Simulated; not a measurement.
**Dielectric response of In2O3 (0001) films**

Wanted: ε of corundum In2O3 (0001) by finite fields on slabs, and the band edges against the vacuum where run.

Program: an electronic-structure code. Level of theory: plane-wave DFT, PBE, built-in PAW, in the first sound run; inputs show where later runs differ. Results are calculated unless marked as measured.

Most raw output is cut from this account.

## Step 1: Starting point

The cell holds 15 atoms: 6 In and 9 O. Its edges and angles: a = 5.490 Å, b = 5.490 Å, c = 24.568 Å, α = 90.0°, β = 90.0°, γ = 120.0°. It derives from In2O3 (corundum In2O3). Vacuum lies along c.

## Step 2: Relaxation, 15 atoms, units 3

The structure is relaxed first, because levels and dipoles at a surface follow the positions of the outer atoms.

The input, input.yaml:

```yaml
crystal:
  lattice:
    - [5.49, 0.0, 0.0]
    - [-2.745, 4.75447947, 0.0]
    - [0.0, 0.0, 24.5681933333]
  atoms:
    - { symbol: In, position: [0.66666667, 0.33333333, 0.3663273029] }
    - { symbol: O, position: [0.298, 0.0, 0.401566497] }
    - { symbol: O, position: [0.0, 0.298, 0.401566497] }
    - { symbol: O, position: [0.702, 0.702, 0.401566497] }
    - { symbol: In, position: [0.33333333, 0.66666667, 0.436805691] }
    - { symbol: In, position: [0.0, 0.0, 0.4647608059] }
    - { symbol: O, position: [0.03533333, 0.66666667, 0.5] }
    - { symbol: O, position: [0.33333333, 0.36866667, 0.5] }
    - { symbol: O, position: [0.63133333, 0.96466667, 0.5] }
    - { symbol: In, position: [0.66666667, 0.33333333, 0.5352391941] }
    - { symbol: In, position: [0.33333333, 0.66666667, 0.563194309] }
    - { symbol: O, position: [0.96466667, 0.33333333, 0.598433503] }
    - { symbol: O, position: [0.66666667, 0.63133333, 0.598433503] }
    - { symbol: O, position: [0.36866667, 0.03533333, 0.598433503] }
    - { symbol: In, position: [0.0, 0.0, 0.6336726971] }
kpoints:
  mp_grid: { grid: [6, 6, 1] }
hamiltonian:
  xc: pbe
scf:
  occupations: { method: fermi_dirac, width: 0.03 }
  convergence: { dr2_threshold: 1.0e-09 }
efield:
  axis: 3
  dipole_correction: true
  ramp_position: 0.97
  ramp_width: 0.06
relax:
  f_tol: 0.003
  max_steps: 100
output:
  eigenvalues: true
  write_potential: true
  write_density: true
  volumetric_format: npy
```

Run with:

```bash
> dft run input.yaml --threads 4 --pin off --max-ram 8192MiB --backend cpu --events-out ev --progress --plain --runs-dir out
```

It took 2.4 min on 4 threads of Intel Xeon at 2.70GHz, shared host; peak memory 1.5 GiB.

Step by step:

```
step  energy less that of the first step (eV)  largest force component (eV/Å)
   1                                   0.0000                          2.9883
   2                                  -1.3014                          1.6532
   3                                  -1.9397                          0.7117
   4                                  -2.1704                          0.2184
   5                                  -2.1947                          0.1205
   6                                  -2.1962                          0.0097
   7                                  -2.1962                          0.0017
```

The run keeps the 3 symmetry operations that it works with, so distortions that break them were not tested.

The atoms that moved most (Å):

```
atom      dx      dy      dz  length
In15   0.000   0.000  -0.668   0.668
 In1   0.000   0.000   0.668   0.668
 In6   0.000   0.000  -0.264   0.264
In10   0.000   0.000   0.264   0.264
 O13  -0.104  -0.021   0.114   0.156
 O12   0.034   0.101   0.114   0.156
 O14   0.070  -0.080   0.114   0.156
  O4  -0.104   0.021  -0.114   0.156
```

Final coordinates:

```cif
data_structure
_symmetry_space_group_name_H-M 'P 1'
_symmetry_Int_Tables_number 1
_cell_length_a 5.4900
_cell_length_b 5.4900
_cell_length_c 24.5682
_cell_angle_alpha 90.000
_cell_angle_beta 90.000
_cell_angle_gamma 120.000
_cell_volume 641.28
loop_
_atom_site_label
_atom_site_type_symbol
_atom_site_fract_x
_atom_site_fract_y
_atom_site_fract_z
_atom_site_occupancy
In1 In 0.66667 0.33333 0.39353 1
O2 O 0.29362 0.97880 0.39691 1
O3 O 0.02120 0.31482 0.39691 1
O4 O 0.68518 0.70638 0.39691 1
In5 In 0.33333 0.66667 0.43858 1
In6 In 0.00000 0.00000 0.45402 1
O7 O 0.02049 0.66667 0.50000 1
O8 O 0.33333 0.35382 0.50000 1
O9 O 0.64618 0.97951 0.50000 1
In10 In 0.66667 0.33333 0.54598 1
In11 In 0.33333 0.66667 0.56142 1
O12 O 0.98149 0.35453 0.60309 1
O13 O 0.64547 0.62696 0.60309 1
O14 O 0.37304 0.01851 0.60309 1
In15 In 0.00000 0.00000 0.60647 1
```

Numbers from this step:

| Property | Result |
| --- | --- |
| gap on the k-mesh | 1.452 eV |
| dipole along the normal | -4.08e-6 e·Å |
| ionisation energy, upper face | 6.254 eV |
| electron affinity, upper face | 4.802 eV |

Running mean over 2.418 Å of the planar mean; the ramp of the sawtooth is left out. The electron's electrostatic potential energy less the Fermi level by z:

```
z (Å)  electron's electrostatic potential energy less the Fermi level (eV)
  3.5                                                                 5.51
  4.0                                                                 5.51
  4.5                                                                 5.51
  5.0                                                                 5.51
  5.5                                                                 5.51
  6.0                                                                 5.51
  6.5                                                                 5.51
  7.0                                                                 5.48
  7.5                                                                 5.35
  8.0                                                                 4.64
  8.5                                                                 2.36
  9.0                                                               -0.587
  9.5                                                                -3.05
 10.0                                                                -5.33
 10.5                                                                -6.34
 11.0                                                                -5.65
 11.5                                                                -4.67
 12.0                                                                -3.96
 12.5                                                                -3.91
 13.0                                                                -4.56
 13.5                                                                -5.51
 14.0                                                                -6.30
 14.5                                                                -5.58
 15.0                                                                -3.38
 15.5                                                               -0.944
 16.0                                                                 1.96
 16.5                                                                 4.44
 17.0                                                                 5.30
 17.5                                                                 5.47
 18.0                                                                 5.50
 18.5                                                                 5.51
 19.0                                                                 5.51
 19.5                                                                 5.51
 20.0                                                                 5.51
 20.5                                                                 5.51
 21.0                                                                 5.51
 21.5                                                                 5.51
```

The relaxation took 7 steps and lowered the energy by 2.2 eV; the largest force on the free atoms ends at 0.0017 eV/Å.

The gap is 1.45 eV, with the valence edge 6.25 eV and the conduction edge 4.80 eV under the upper vacuum level.

## Step 3: Single point, 15 atoms, units 3, field 0.1 V/Å

A sawtooth potential applies the field, turning back in the middle of the vacuum. With the dipole correction the typed value is the field outside the slab. The induced dipole is small, so the SCF threshold is tight.

The input, input.yaml:

```yaml
crystal:
  lattice:
    - [5.4900000019, 0.0, 0.0]
    - [-2.7450000009, 4.7544794684, 0.0]
    - [0.0, 0.0, 24.5681933333]
  atoms:
    - { symbol: In, position: [0.6666666667, 0.3333333333, 0.3935293608] }
    - { symbol: O, position: [0.2936240142, -0.0211973914, 0.3969096805] }
    - { symbol: O, position: [0.0211973914, 0.3148214055, 0.3969096805] }
    - { symbol: O, position: [0.6851785945, 0.7063759858, 0.3969096805] }
    - { symbol: In, position: [0.3333333333, 0.6666666667, 0.4385788526] }
    - { symbol: In, position: [0.0, 0.0, 0.4540208927] }
    - { symbol: O, position: [0.0204909973, 0.6666667838, 0.5000000367] }
    - { symbol: O, position: [0.3333332162, 0.3538242135, 0.5000000367] }
    - { symbol: O, position: [0.6461757865, 0.9795090027, 0.5000000367] }
    - { symbol: In, position: [0.6666666667, 0.3333333333, 0.5459790601] }
    - { symbol: In, position: [0.3333333333, 0.6666666667, 0.5614211309] }
    - { symbol: O, position: [0.9814880451, 0.3545307579, 0.6030903459] }
    - { symbol: O, position: [0.6454692421, 0.6269572872, 0.6030903459] }
    - { symbol: O, position: [0.3730427128, 0.0185119549, 0.6030903459] }
    - { symbol: In, position: [0.0, 0.0, 0.6064705135] }
kpoints:
  mp_grid: { grid: [6, 6, 1] }
hamiltonian:
  xc: pbe
scf:
  occupations: { method: fermi_dirac, width: 0.03 }
  convergence: { dr2_threshold: 1.0e-10 }
efield:
  axis: 3
  dipole_correction: true
  ramp_position: 0.937
  ramp_width: 0.126
  amplitude: 0.1
output:
  write_potential: true
  write_density: true
  volumetric_format: npy
```

The job ended after 23 s (4 threads; peak memory 1.4 GiB; 82 s of CPU time).

This step gave:

* gap on the k-mesh: 1.442 eV
* dipole along the normal: 0.08780 e·Å

The dipole is 0.0878 e·Å, and the gap on the mesh 1.442 eV.

## Step 4: Atoms held, 15 atoms, units 3, field -0.1 V/Å

input.yaml: that of step 3 with these lines changed.

```diff
@@ -33,3 +33,3 @@
   ramp_width: 0.126
-  amplitude: 0.1
+  amplitude: -0.1
 output:
```

The job ended after 28 s (4 threads; peak memory 1.4 GiB).

The dipole is -0.0878 e·Å, and the gap on the mesh 1.442 eV.

## Step 5: Response with the atoms held, 15 atoms, units 3

This step: plane-wave DFT, PBE, built-in PAW; response to a field along the normal, atoms held.

The two fields give this film's response with the atoms held: the electronic part.

Numbers from this step:

* equivalent conductor thickness p/(ε₀AE): 6.087 Å
* distance between the outer atoms: 5.232 Å
* thickness: 7.255 Å

Local field over the applied field, running mean. From the potentials at -0.1 and 0.1 V/Å; running mean over 2.418 Å, taken twice. Local field over applied field against z:

z (Å), local field over applied field and a bar from the least value:
```
      5.0      0.999 ##############################
      5.5      0.997 ##############################
      6.0      0.990 ##############################
      6.5      0.972 #############################
      7.0      0.930 ###########################
      7.5      0.856 #########################
      8.0      0.749 #####################
      8.5      0.617 ################
      9.0      0.477 ###########
      9.5      0.356 ######
     10.0      0.266 ###
     10.5      0.212 #
     11.0      0.187 
     11.5      0.181 
     12.0      0.180 
     12.5      0.180 
     13.0      0.180 
     13.5      0.186 
     14.0      0.207 #
     14.5      0.257 ###
     15.0      0.342 ######
     15.5      0.459 ##########
     16.0      0.597 ###############
     16.5      0.732 ####################
     17.0      0.843 ########################
     17.5      0.922 ###########################
     18.0      0.968 #############################
     18.5      0.988 ##############################
     19.0      0.996 ##############################
     19.5      0.999 ##############################
```

The induced electron density oscillates, so the rows of the table below give means over windows of 0.5 Å about each position, cut where the curve ends. Its maxima inside the range that stand out by 2 % of the span (Å: e/Å³ per V/Å): 8.87: 0.00382, 9.96: 0.00114, 11.60: 0.00114, 12.42: 5.9e-4, 14.06: 0.00128, 15.01: -8.5e-5. Its minima: 9.55: 9.0e-5, 10.51: -0.00128, 12.15: -5.9e-4, 12.97: -0.00114, 14.60: -0.00114, 15.70: -0.00382.

Electrons, planar mean, per unit field. Table of induced electron density by z; means over each step:

```
z (Å)  induced electron density (e/Å³ per V/Å)
  5.0                                   1.4e-6
  5.5                                   4.7e-6
  6.0                                   1.6e-5
  6.5                                   5.5e-5
  7.0                                   1.7e-4
  7.5                                   5.0e-4
  8.0                                  0.00133
  8.5                                  0.00284
  9.0                                  0.00344
  9.5                                   8.5e-4
 10.0                                   5.5e-4
 10.5                                 -0.00107
 11.0                                  -2.5e-4
 11.5                                   9.0e-4
 12.0                                  -5.9e-5
 12.5                                   1.4e-4
 13.0                                  -9.2e-4
 13.5                                   6.2e-5
 14.0                                  0.00108
 14.5                                  -3.8e-4
 15.0                                  -6.2e-4
 15.5                                 -0.00322
 16.0                                 -0.00308
 16.5                                 -0.00149
 17.0                                  -5.8e-4
 17.5                                  -2.0e-4
 18.0                                  -6.4e-5
 18.5                                  -2.0e-5
 19.0                                  -5.7e-6
 19.5                                  -1.6e-6
```

By hand: between -0.1 and 0.1 V/Å the dipole changes by 0.1756 e·Å, a slope of 0.8781 e·Å²/V. A perfect conductor of thickness t has p = ε₀AEt, so t = 180.95 × 0.8781 / 26.102 = 6.09 Å (e/ε₀ = 180.95 V·Å, A in Å²).

The induced dipole is that of a conductor 6.09 Å thick.

## Step 6: Field on, atoms free, 15 atoms, field 0.05 V/Å

This step: plane-wave DFT, PBE, built-in PAW.

Now the atoms may follow the field. A weak field makes forces of meV/Å to tens of meV/Å, so the force tolerance is set well below the usual one.

input.yaml: that of step 4 with these lines changed.

```diff
@@ -31,5 +31,8 @@
   dipole_correction: true
-  ramp_position: 0.937
-  ramp_width: 0.126
-  amplitude: -0.1
+  ramp_position: 0.97
+  ramp_width: 0.06
+  amplitude: 0.05
+relax:
+  f_tol: 0.0006
+  max_steps: 70
 output:
```

Run time: 2 min. Hardware: 4 threads; peak memory 1.4 GiB.

The steps of the relaxation:

```
step  energy less that of the first step (eV)  largest force component (eV/Å)
   1                                   0.0000                          0.0322
   2                                  -0.0004                          0.0098
   3                                  -0.0004                          0.0117
   4                                  -0.0005                          0.0089
   5                                  -0.0005                          0.0038
   6                                  -0.0005                          0.0097
   7                                  -0.0005                          0.0012
   8                                  -0.0005                          0.0006
   9                                  -0.0005                          0.0003
```

Relaxation step 6 was tried and not accepted.

Forces are held to the 3 operations that the run works with; a distortion that breaks them can't arise in this run.

The atoms that moved most (Å):

```
atom     dx     dy     dz  length
In15  0.000  0.000  0.013   0.013
 In1  0.000  0.000  0.013   0.013
```

Final coordinates:

```cif
data_structure
_symmetry_space_group_name_H-M 'P 1'
_symmetry_Int_Tables_number 1
_cell_length_a 5.4900
_cell_length_b 5.4900
_cell_length_c 24.5682
_cell_angle_alpha 90.000
_cell_angle_beta 90.000
_cell_angle_gamma 120.000
_cell_volume 641.28
loop_
_atom_site_label
_atom_site_type_symbol
_atom_site_fract_x
_atom_site_fract_y
_atom_site_fract_z
_atom_site_occupancy
In1 In 0.66667 0.33333 0.39404 1
O2 O 0.29341 0.97883 0.39685 1
O3 O 0.02117 0.31458 0.39685 1
O4 O 0.68542 0.70659 0.39685 1
In5 In 0.33333 0.66667 0.43843 1
In6 In 0.00000 0.00000 0.45405 1
O7 O 0.02013 0.66601 0.49985 1
O8 O 0.33399 0.35412 0.49985 1
O9 O 0.64588 0.97987 0.49985 1
In10 In 0.66667 0.33333 0.54603 1
In11 In 0.33333 0.66667 0.56126 1
O12 O 0.98175 0.35455 0.60303 1
O13 O 0.64545 0.62720 0.60303 1
O14 O 0.37280 0.01825 0.60303 1
In15 In 0.00000 0.00000 0.60700 1
```

Numbers from this step:

```
gap on the k-mesh       : 1.452 eV
dipole along the normal : 0.06256 e·Å
```

The relaxation took 9 steps and lowered the energy by 4.7e-4 eV; the largest force on the free atoms ends at 2.7e-4 eV/Å.

The dipole is 0.0626 e·Å, and the gap on the mesh 1.452 eV.

## Step 7: Relaxing in the field, 15 atoms, field -0.05 V/Å

The opposite sign, again from the field-free geometry; the difference of the two cancels what relaxes without a field.

input.yaml: that of step 6 with these lines changed.

```diff
@@ -33,3 +33,3 @@
   ramp_width: 0.06
-  amplitude: 0.05
+  amplitude: -0.05
 relax:
```

The job ended after 2 min (4 threads; peak memory 1.4 GiB; 7 min of CPU time).

The steps of the relaxation:

```
step  energy less that of the first step (eV)  largest force component (eV/Å)
   1                                   0.0000                          0.0321
   2                                  -0.0004                          0.0098
   3                                  -0.0004                          0.0117
   4                                  -0.0005                          0.0089
   5                                  -0.0005                          0.0038
   6                                  -0.0005                          0.0098
   7                                  -0.0005                          0.0012
   8                                  -0.0005                          0.0006
   9                                  -0.0005                          0.0003
```

Relaxation step 6 was tried and not accepted.

Forces are held to the 3 operations that the run works with; a distortion that breaks them can't arise in this run.

The atoms that moved most (Å):

```
atom     dx     dy      dz  length
 In1  0.000  0.000  -0.013   0.013
In15  0.000  0.000  -0.013   0.013
```

The relaxation took 9 steps and lowered the energy by 4.7e-4 eV; the largest force on the free atoms ends at 2.5e-4 eV/Å.

The dipole is -0.0626 e·Å, and the gap on the mesh 1.452 eV.

## Step 8: Response with the atoms relaxed, 15 atoms, units 3

This step: plane-wave DFT, PBE, built-in PAW; response to a field along the normal, atoms relaxed.

The two relaxed runs give the static response.

This step gave:

- equivalent conductor thickness p/(ε₀AE): 8.674 Å

Local field over the applied field, running mean. From the potentials at -0.05 and 0.05 V/Å; running mean over 2.418 Å, taken twice. Local field over applied field against z:

```
z (Å)  local field over applied field
  5.0                           1.000
  5.5                           1.000
  6.0                            1.00
  6.5                            1.03
  7.0                            1.02
  7.5                           0.848
  8.0                           0.549
  8.5                           0.227
  9.0                          -0.120
  9.5                          -0.387
 10.0                          -0.389
 10.5                          -0.112
 11.0                          0.0515
 11.5                           0.189
 12.0                           0.449
 12.5                           0.475
 13.0                           0.217
 13.5                          0.0658
 14.0                         -0.0783
 14.5                          -0.362
 15.0                          -0.408
 15.5                          -0.166
 16.0                           0.185
 16.5                           0.503
 17.0                           0.813
 17.5                            1.00
 18.0                            1.04
 18.5                            1.00
 19.0                            1.00
 19.5                           1.000
```

The induced dipole is that of a conductor 8.67 Å thick.

(Continued in part 2 of 3.)

[Logs are printed without paths, hosts, clocks, repeated set-up lines and the standing remarks that a program may print on its own settings, such as how far it seeks lower states.]

[Hosts, paths, dates, database ids (printed as entryN), source tags and the programs' standing remarks are cut or masked in the printed files.]

[Maps of the electrostatic potential energy from the program leave out the sawtooth potential of an applied field or a dipole correction, so their vacuum need not be flat; planar profiles and work functions include it.]
